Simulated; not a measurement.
# The vacancy V_Si in SiO2 (P4_2/mnm) at charge 0, part 2 of 2

Aim: the structure, spin and electronic states of V_Si in SiO2 (P4_2/mnm) with charge 0. The model is a cell of 96 host atoms with 1 Si taken out.

Plane-wave PAW DFT, r2SCAN; relaxation and single points of a defect supercell.

So far: Set-up; Relaxing the atoms, r2SCAN.

## Step 2: Relaxing the atoms, r2SCAN (continued)

Level of this step: plane-wave PAW DFT, r2SCAN; relaxation of all atoms of a defect supercell; PAW set soft_1.

The steps of the relaxation:

```csv
step,energy less that of the first step (eV),largest force component (eV/Å)
1,0.0000,2.5721
2,-2.2442,1.7015
3,-3.4676,0.6903
4,-3.5141,0.4585
5,-3.3517,0.9466
6,-3.5270,0.4701
7,-3.4861,0.8090
8,-3.6179,0.2552
9,-3.6277,0.2191
10,-3.6407,0.0625
11,-3.6418,0.0290
12,-3.6421,0.0159
13,-3.6422,0.0075
```

Relaxation steps 5, 7 were tried and not accepted.

The atoms that moved most (Å, from the sites as typed, ahead of the random displacement, the mean shift of all atoms taken out):

```csv
atom,dx,dy,dz,length
O24,-0.124,0.010,-0.134,0.183
O83,-0.122,0.020,0.125,0.175
O22,0.052,-0.043,-0.109,0.128
O81,0.050,-0.054,0.102,0.126
O79,-0.055,-0.049,-0.007,0.074
Si74,0.031,-0.023,-0.056,0.068
Si14,0.020,-0.027,0.058,0.067
O88,0.030,0.052,0.010,0.061
```

The largest force component ends at 0.0075 eV/Å, within the tolerance of 0.02 eV/Å. The energy fell by 3.64 eV, counted from the randomly displaced start.

Neighbours of the ideal centre at the end:

```csv
atom,distance (Å)
O88,1.869
O81,1.882
O79,1.886
O22,1.887
O83,1.920
O24,1.928
Si74,2.610
Si14,2.613
```

## Step 3: Levels and charges at this geometry

The relaxed structure is kept and the sampling changed to a 2×2×2 shifted mesh. This run also reports how far each state near the gap is spread, and the spin density at the nuclei.

The sampling is now a 2×2×2 shifted mesh.

q0_M2.point/input.yaml

```yaml
crystal:
  checkpoint: "../q0_M2.relax.run"
  host: checkpoint
basis:
  ecutwfc: 500
  xc_grid: 2
hamiltonian:
  xc: r2scan
  pseudopotentials: { kind: paw, paw: { folder: soft_1 } }
kpoints:
  mp_grid: { grid: [2, 2, 2], shift: [0.5, 0.5, 0.5] }
magnetization:
  spin_polarized: true
  initial_magnetization: 2
  spin_locking: { lock_magnetization: hard }
scf:
  occupations: { method: fermi_dirac, width: 0.01 }
  max_iter: 80
output:
  forces: true
  eigenvalues: true
  charged_corrections:
    epsilon: [3.41, 3.41, 3.58]
    static_epsilon: [11.6, 11.6, 9.01]
    defect_position: [0.5, 0.5, 0.5]
  eigenstates: { localisation: true }
  populations: true
  efg: {}
  band_densities: [{ bands: [v1, v1] }, { bands: [c1, c1] }]
  write_density: true
  write_potential: true
  volumetric_format: npy
  elf: true
checkpoint:
  read: "../q0_M2.relax.run"
  write: "../q0_M2.point.run"
  compress: false
  write_wavefunctions: false
  write_every: 100000
```

Started as:

```bash
$ dft run input.yaml --threads 4 --pin off --max-ram 15073MiB --backend cpu --events-out ev --progress --plain --runs-dir out
```

Numbers of over 12 decimals in the logs are rounded to 6 here.

Output:

```text
[...]
crystal.checkpoint: the structure is that of <dir>, a `relax` run, at its step 13: its result, under r2scan at a charge of 0 e; 95 atoms read, 0 with a starting moment; crystal.structure_sha256 for this input is
[...]
Crystal: 95 atoms, lattice volume = 747.688 Å³
Basis set: ecut = 500 eV, 18959 PW (Γ), exchange–correlation on 150×150×180 points (8 copies of the dense FFT grid, shifted against one another)
Bands: 350, of which v1, the nominal top of the filled ones, is band 254 counted from 1 (253 counted from 0)
Symmetry: 1 space group operations
[...]
k-points: 4 of 8 (time reversal used)
[...]
Stability of the state it starts from, as read at its close in the collinear treatment: not read, because the mixer in use, unlike msr1, does not test its closes by its own steps (another_mixer); its run was given moments
Starting moments: Σ|m| = 2 μB on 95 of 95 sites; this step starts from the density that it was given
[...]
SCF iter  19: F=-56294.960283 eV  HF=-56294.960283 eV  |F-HF|=9.04e-9  |Δ(HF+E_count)|=   6.02e-8  Δρ=2.33e-6 (↑1.61e-6 ↓2.33e-6)  dr2=5.24e-8  dr2_τ=5.32e-10  dr2_m=2.57e-9  M=2.000 μB ∫|m|=3.424 μB  ethr=1.97e-11  ⟨swp⟩=22.9  Hψ=26546  notcnv=0
SCF 1 converged in 19 iterations: F = -56294.960283 eV  dr2 = 5.24e-8
[...]
this state was not tested for a lower state beside it, because the mixer in use, unlike msr1, does not test its closes by its own steps (another_mixer; see scf.mixing.algorithm and scf.lower_state_search)
SCF converged after 19 iterations
Magnetization: 2.0000 μB (255.0000 up, 253.0000 down)
Absolute magnetization: 3.4408 μB (∫|ρ↑−ρ↓|, with the PAW one-centre terms)
[...]
Per-site moments (μB) at R_I (Å): [(-0.000177289, 0.722919), (4.6595798588229565e-5, 0.722428), (-7.635815349301068e-5, 0.723882), [... 92 left out ...]
Free energy (F): -56294.960283 eV
[...]
Internal energy: -56294.960029 eV  (E = F + TS)
E sigma→0 (E₀):  -56294.960156 eV
Entropy (-TS):   -0.000254 eV (-0.003 meV/atom)
Fermi energy:    9.445717 (↑ 9.414764, ↓ 9.462950) eV
[...]
--- Forces (eV/Å), atoms counted from 1 ---
  atom   1  Si     0.00283318    -0.00701295     0.03184392
  atom   2  Si    -0.03007438    -0.03190804     0.00630848
  [... 11 atoms left out ...]
  atom  14  Si     0.11272625    -0.00022899    -0.26823884
  [... 7 atoms left out ...]
  atom  22  O     -0.03058582     0.01655909     0.15887642
  [... 1 atom left out ...]
  atom  24  O     -0.09278807    -0.01384103     0.11270318
  [... 19 atoms left out ...]
  atom  44  O     -0.06239766    -0.00338314     0.05580255
  [... 23 atoms left out ...]
  atom  68  O      0.02306670    -0.09823605     0.04397348
  [... 5 atoms left out ...]
  atom  74  Si    -0.05255840     0.00778074     0.39570676
  [... 4 atoms left out ...]
  atom  79  O      0.08635354     0.09751220    -0.06252546
  [... 1 atom left out ...]
  atom  81  O      0.01621307     0.05301164    -0.15435414
  [... 1 atom left out ...]
  atom  83  O     -0.01949955    -0.03315820    -0.09825939
  [... 4 atoms left out ...]
  atom  88  O     -0.08371744     0.00409305     0.04342269
  [... 7 atoms left out ...]
  max |Σ_I F_I| component: 5.18e-3 eV/Å
--- PAW observables at the nuclei: V_zz in 10²¹ V/m², potentials from the cell's mean, atoms counted from 1 ---
  [... 26 lines on atoms farther from the defect left out ...]
  atom  14  Si V_zz =    +2.732425   η = 0.7488   by run symmetry: allowed
            electrostatic potential = -1359.886189 V   contact ρ = 12843.050637 e/Å³   contact ρ_s (e/Å³): all electrons -0.261547, valence -0.255097
  [... 14 lines on atoms farther from the defect left out ...]
  atom  22  O  V_zz =    +6.729898   η = 0.9631   by run symmetry: allowed
[...]
atom  24  O  V_zz =   -14.945087   η = 0.7206   by run symmetry: allowed
[...]
atom  44  O  V_zz =   -10.024655   η = 0.2199   by run symmetry: allowed
[...]
atom  68  O  V_zz =   -10.001170   η = 0.1379   by run symmetry: allowed
[...]
atom  74  Si V_zz =    +2.471019   η = 0.8629   by run symmetry: allowed
[...]
atom  79  O  V_zz =    -7.585295   η = 0.1799   by run symmetry: allowed
[...]
atom  81  O  V_zz =    -9.676926   η = 0.2484   by run symmetry: allowed
[...]
atom  83  O  V_zz =   -16.346647   η = 0.8076   by run symmetry: allowed
[...]
atom  88  O  V_zz =    +5.100651   η = 0.2717   by run symmetry: allowed
[...]
--- Band table (eV; the first three rows and the last of 8) ---
[...]
[... further k-points left out ...]
--- Löwdin populations: 95 sites ---
  site symbol       q [e]    m [muB]
     0     Si      2.3459    -0.0007
     1     Si      2.3436     0.0000
  [... 11 atoms left out ...]
    13     Si      2.3323    -0.0219
  [... 7 atoms left out ...]
    21      O      6.6446     0.2375
  [... 1 atom left out ...]
    23      O      6.4851     0.6364
  [... 19 atoms left out ...]
    43      O      6.7095    -0.0239
  [... 23 atoms left out ...]
    67      O      6.7122     0.0336
  [... 5 atoms left out ...]
    73     Si      2.3344    -0.0083
  [... 4 atoms left out ...]
    78      O      6.6080     0.3431
  [... 1 atom left out ...]
    80      O      6.6216    -0.2700
  [... 1 atom left out ...]
    82      O      6.4593     0.6790
  [... 4 atoms left out ...]
    87      O      6.6883    -0.0057
  [... 7 atoms left out ...]
  spilling = 0.011852 (of n_electrons = 508.000000)
--- Band densities, each state counted as filled ---
  window                                       electrons  max residual (eV)  cut levels
  bands: [v1, v1]                    1.000000 + 1.000000             3.4e-4           0
  bands: [c1, c1]                    1.000000 + 1.000000             4.1e-4           0
```

Elapsed: 6.9 min, on 4 threads of Arm Neoverse V2, shared host; peak memory 6.7 GiB.

Reading the cycles: dr2 is the Hartree energy of the density residual (eV), the measure of convergence; HF is the Harris–Foulkes estimate of the energy, which meets the free energy F at convergence.

Under r2SCAN at a 2×2×2 shifted mesh the largest force component on this structure is 0.40 eV/Å, so it isn't at rest in these settings.

States next to the filling edge at the first k-point, on the run's own zero (eigenstates.tsv). The participation number counts the atoms that a state is spread over, of 95; bands count from 0.

```csv
spin,band,energy (eV),occupation,participation,largest share on,share
down,247,8.869,1.00,37.6,O81,0.08
down,248,8.971,1.00,20.3,O88,0.17
down,249,9.006,1.00,26.0,O79,0.10
down,250,9.093,1.00,15.8,O22,0.19
down,251,9.258,1.00,11.9,O22,0.26
down,252,9.310,1.00,19.2,O79,0.17
down,253,9.725,0.00,10.1,O79,0.22
down,254,9.811,0.00,4.4,O24,0.44
down,255,9.953,0.00,7.2,O83,0.34
down,256,16.688,0.00,85.8,Si27,0.02
down,257,17.894,0.00,69.8,Si38,0.03
up,249,8.817,1.00,40.8,O22,0.07
up,250,8.854,1.00,43.7,O81,0.05
up,251,8.942,1.00,19.7,O22,0.16
up,252,9.034,1.00,21.3,O81,0.15
up,253,9.146,1.00,14.2,O81,0.15
up,254,9.349,1.00,16.2,O81,0.21
up,255,9.717,0.00,18.0,O81,0.19
up,256,16.667,0.00,85.8,Si27,0.02
up,257,17.890,0.00,69.6,Si38,0.03
up,258,18.121,0.00,58.9,Si27,0.05
up,259,18.171,0.00,67.9,Si61,0.04
```

Under r2SCAN at the first k-point of a 2×2×2 shifted mesh, the highest filled state is spin up, spread over 16 of 95 atoms, and the lowest empty one, 0.37 eV above it, is spin up, spread over 18 of 95 atoms.

Valence electrons by atom (Löwdin), nearest atoms first, with the excess over far atoms of the same element, which can also hold differences between inequivalent host sites (the log counts sites from 0):

```csv
atom,distance from the centre (Å),electrons,excess
O88,1.87,6.688,-0.042
O81,1.88,6.622,-0.108
O79,1.89,6.608,-0.122
O22,1.89,6.645,-0.085
O83,1.92,6.459,-0.271
O24,1.93,6.485,-0.245
Si74,2.61,2.334,-0.007
Si14,2.61,2.332,-0.009
```

The largest moments in the atoms' spheres: O83 0.54, O24 0.50, O79 0.27, O81 -0.20, O22 0.19, O65 0.13 μB.

Isotropic hyperfine couplings from the contact spin densities (Fermi contact term with core polarisation, no dipolar part), the largest:

```csv
atom,isotope,distance from the centre (Å),contact spin density (e/Å³),A (MHz)
O83,17O,1.92,0.812,-36.5
O24,17O,1.93,0.806,-36.2
O22,17O,1.89,0.398,-17.9
Si14,29Si,2.61,-0.262,17.2
O79,17O,1.89,0.311,-14.0
Si52,29Si,3.27,-0.184,12.1
Si63,29Si,3.26,-0.182,12.0
O29,17O,4.14,0.251,-11.3
O65,17O,4.15,0.241,-10.8
O81,17O,1.88,-0.220,9.9
```

Spin density in the ac plane at fractional y = 0.500, through the centre, with atoms of O and Si within 0.45 Å of it.

Values in units of 1e-1 e/Å³, 13 rows by 16 columns, each cell a mean:
```
 0.0  0.0  0.0  0.1  0.0  0.0  0.0  0.0  0.0  0.0  0.0  0.0  0.0  0.0  0.0  0.0
 0.2  0.0  0.0  0.1  0.1  0.0  0.0  0.0  0.0  0.0  0.0  0.0  0.0  0.0  0.1  0.5
 0.4  0.2  0.0  0.0  0.0  0.0  0.0  0.0 -0.1  0.0  0.0  0.0  0.0  0.0  0.0  0.0
 0.0  0.0  0.1  0.2  0.1  0.0  0.0  0.4  0.0  0.0  0.0  0.0  0.0  0.0  0.0  0.0
 0.0  0.0  0.1  0.6  0.8  0.1 -0.1 -0.7  0.3  0.0  0.0  0.0 -0.1  0.0  0.0  0.0
 0.0  0.0  0.0  0.1  1.4  1.0  0.1  0.0  0.1  0.2  0.0  0.0 -0.1  0.0  0.0  0.0
 0.0  0.0  0.0  0.0  0.0  0.1  0.0  0.0  0.0  0.1  0.4  0.3  0.0  0.0  0.0  0.0
 0.0  0.0  0.1  0.3  0.1  0.0  0.4  0.8  0.0  0.0  1.1  5.7  1.4  0.0  0.0  0.0
 0.1  0.0  0.0  0.1  0.0  0.0  0.2  2.4  2.5  0.5  0.0  0.7  2.7  0.5  0.0  0.1
 0.0  0.0  0.0  0.0  0.0  0.0  0.0  0.0  0.3  0.6  0.1  0.0  0.3  0.2  0.0  0.0
 0.6  0.0  0.0  0.0  0.0  0.0  0.0  0.1  0.1  0.0  0.0  0.1  0.1  0.0  0.2  1.9
 1.1  0.6  0.0  0.0  0.1  0.0  0.0  0.0  0.1  0.1  0.0  0.0  0.3  0.1  0.0  0.1
 0.0  0.0  0.0  0.0  0.0  0.0  0.0  0.0  0.0  0.0  0.0  0.0  0.0  0.1  0.0  0.0
```
Columns run along a (9.9 Å), rows up along c (11.8 Å). Atoms in or near the plane, at fractional coordinates: O at (0.28, 0.13), O at (0.26, 0.64), Si at (0.00, 0.00), O at (0.00, 0.15), O at (0.00, 0.35), O at (0.22, 0.38), Si at (0.00, 0.50), O at (0.00, 0.65), O at (0.00, 0.85), O at (0.22, 0.88), O at (0.78, 0.13), O at (0.78, 0.63), Si at (0.50, 0.00), O at (0.50, 0.15) and more.

Valence density in the ac plane at fractional y = 0.500, through the centre, with atoms of O and Si within 0.45 Å of it. It is the smooth field of the valence electrons, not physical close to the nuclei.

Ten even steps from '0' (0.0 e/Å³) to '9' (7.7 e/Å³), each cell a mean:
```
0000110000000000001100000000
0001253100001100012431000011
4100157510013641001575100136
9410013320002795100134200027
4410000000000144200000000001
0110000000000001000000000000
1000000000002210000000000122
5200012100003773000111000147
9510014630001486200136410015
3310002562000022100015741001
0000000011000000000000221000
0000000000000000000000000000
0000110000000000000000000000
0001243100000000000221000011
4100157510013430000375200035
9510013420002794000145310026
4520000000000255200001110001
0110000000000011100000000000
1000000000001100000000000122
6200011100013751000111000037
9510013641001695100136410015
2310001574100133100015741001
0000000122100000000000221000
0000000000000000000000000000
```
Columns run along a (9.9 Å), rows up along c (11.8 Å). Atoms in or near the plane, at fractional coordinates: O at (0.28, 0.13), O at (0.26, 0.64), Si at (0.00, 0.00), O at (0.00, 0.15), O at (0.00, 0.35), O at (0.22, 0.38), Si at (0.00, 0.50), O at (0.00, 0.65), O at (0.00, 0.85), O at (0.22, 0.88), O at (0.78, 0.13), O at (0.78, 0.63), Si at (0.50, 0.00), O at (0.50, 0.15) and more.

ELF in the ac plane at fractional y = 0.500, through the centre, with atoms of O and Si within 0.45 Å of it. It is the smooth field of the valence electrons, not physical close to the nuclei.

Values, 13 rows by 16 columns, each cell a mean:
```
0.34 0.52 0.79 0.69 0.34 0.08 0.35 0.53 0.35 0.50 0.78 0.68 0.33 0.08 0.35 0.51
0.68 0.43 0.57 0.69 0.78 0.37 0.57 0.70 0.67 0.44 0.56 0.69 0.77 0.37 0.58 0.69
0.63 0.71 0.17 0.31 0.53 0.35 0.24 0.46 0.61 0.74 0.20 0.32 0.55 0.37 0.22 0.48
0.41 0.28 0.28 0.38 0.22 0.09 0.60 0.67 0.46 0.33 0.20 0.33 0.22 0.10 0.61 0.63
0.60 0.60 0.42 0.79 0.74 0.52 0.31 0.73 0.61 0.68 0.32 0.78 0.73 0.53 0.39 0.68
0.67 0.56 0.15 0.39 0.72 0.82 0.38 0.19 0.58 0.63 0.22 0.34 0.71 0.80 0.65 0.38
0.22 0.38 0.45 0.32 0.15 0.22 0.14 0.05 0.02 0.08 0.21 0.19 0.14 0.26 0.32 0.24
0.64 0.42 0.79 0.70 0.64 0.18 0.56 0.74 0.51 0.16 0.73 0.74 0.63 0.20 0.53 0.76
0.56 0.64 0.28 0.66 0.79 0.49 0.42 0.68 0.63 0.61 0.27 0.72 0.76 0.64 0.34 0.66
0.44 0.60 0.21 0.09 0.18 0.16 0.34 0.41 0.51 0.62 0.19 0.11 0.23 0.22 0.33 0.38
0.58 0.37 0.31 0.68 0.59 0.21 0.57 0.70 0.55 0.35 0.31 0.68 0.59 0.22 0.54 0.69
0.72 0.72 0.24 0.66 0.68 0.74 0.41 0.66 0.70 0.74 0.26 0.65 0.69 0.75 0.42 0.64
0.36 0.31 0.14 0.13 0.46 0.64 0.59 0.22 0.40 0.33 0.13 0.12 0.45 0.64 0.60 0.22
```
Columns run along a (9.9 Å), rows up along c (11.8 Å). Atoms in or near the plane, at fractional coordinates: O at (0.28, 0.13), O at (0.26, 0.64), Si at (0.00, 0.00), O at (0.00, 0.15), O at (0.00, 0.35), O at (0.22, 0.38), Si at (0.00, 0.50), O at (0.00, 0.65), O at (0.00, 0.85), O at (0.22, 0.88), O at (0.78, 0.13), O at (0.78, 0.63), Si at (0.50, 0.00), O at (0.50, 0.15) and more.

## Step 4: What came out

```yaml
charge: 0
total_moment: 2.00 μB, locked in the input
energy_gained_in_the_first_finished_relaxation_of_this_state_as_set_up: 3.64 eV, from the randomly displaced start
largest_displacement_from_the_ideal_sites: 0.18 Å
atoms_nearest_to_the_centre: O 1.87, O 1.88, O 1.89, O 1.89, O 1.92, O 1.93 Å
highest_filled_state_at_the_first_k_point: spin up, spread over 16 of 95 atoms
lowest_empty_state_at_the_first_k_point: 0.37 eV above it, spin up, spread over 18 of 95 atoms
largest_moment_in_an_atom_s_sphere: 0.54 μB on O83; 1 other comes within a tenth of that
```

What this shows: At charge 0 the cell relaxes by 3.64 eV from its start (a figure that depends in part on that start) in its first finished relaxation; after the last one (r2SCAN) atoms stand up to 0.18 Å from the ideal sites; at the first k-point the highest filled state is spread over 16 of 95 atoms and the lowest empty one lies 0.37 eV above it. The energy fell by 3.642 eV from the randomly displaced start; against the sites as typed, O24 ends farthest off, by 0.18 Å, once the mean shift is taken out. Limits: r2SCAN makes the gap too small and tends to spread out bound carriers; force components of up to 0.40 eV/Å remain in a run at the final settings.

[Logs are printed without paths, hosts, clocks, repeated set-up lines and the standing remarks that a program may print on its own settings, such as how far it seeks lower states.]

[Hosts, paths, dates, database ids (printed as entryN), source tags and the programs' standing remarks are cut or masked in the printed files.]

[A defect's name tells the site on which it was built; relaxed atoms can leave that site.]

[For some hosts the program warned that the k-mesh of the response run may be too coarse for force constants and the static dielectric constant; such warnings are not shown here.]
